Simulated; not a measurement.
Records of electronic-structure calculations.

```
Surface bands of Fe(111), 13 layers
1.0
     4.05879    0.00000    0.00000
     2.02940    3.51502    0.00000
     0.00000    0.00000   27.94197
Fe
13
Direct
  0.00000 0.00000 0.32683
  0.33333 0.33333 0.35424
  0.66667 0.66667 0.37741
  0.00000 0.00000 0.41105
  0.33333 0.33333 0.44070
  0.66667 0.66667 0.47035
  0.00000 0.00000 0.50000
  0.33333 0.33333 0.52965
  0.66667 0.66667 0.55930
  0.00000 0.00000 0.58895
  0.33333 0.33333 0.62259
  0.66667 0.66667 0.64576
  0.00000 0.00000 0.67317
# method: plane-wave DFT, r2SCAN, built-in PAW
# program: unnamed code
# settings of one run: cutoff 500 eV, 12×12×1 k-mesh, Fermi-Dirac occupations, smearing width 0.05 eV, collinear spin, surface Fe(111), 13 layers, PAW set soft 2, starting moments on Fe, summing to 32.5 μB
# cost: 3 runs, 60 min in all on 4 threads of Arm Neoverse V2, shared host (the runs of this entry)
# notes: The run is spin-polarised, with a total moment of 36.01 μB a cell (absolute 39.68). The program’s warnings: stability check not made and xc potential rough in thin density. The in-plane lattice is held at a typed value, so part of the relaxation answers the strain against the functional’s own lattice constant. Image-potential states are missing at this level, since the potential falls off too fast in the vacuum.
# work function: 3.75 eV
# surface-weighted level nearest the Fermi level at the zone centre: 0.0197 eV
# surface-weighted level nearest the Fermi level at K: -0.295 eV
# surface-weighted level nearest the Fermi level at M: -0.0585 eV
```

[Logs are printed without paths, hosts, clocks, repeated set-up lines and the standing remarks that a program may print on its own settings, such as how far it seeks lower states.]

[Hosts, paths, dates, database ids (printed as entryN), source tags and the programs' standing remarks are cut or masked in the printed files.]

[Maps of the electrostatic potential energy from the program leave out the sawtooth potential of an applied field or a dipole correction, so their vacuum need not be flat; planar profiles and work functions include it.]
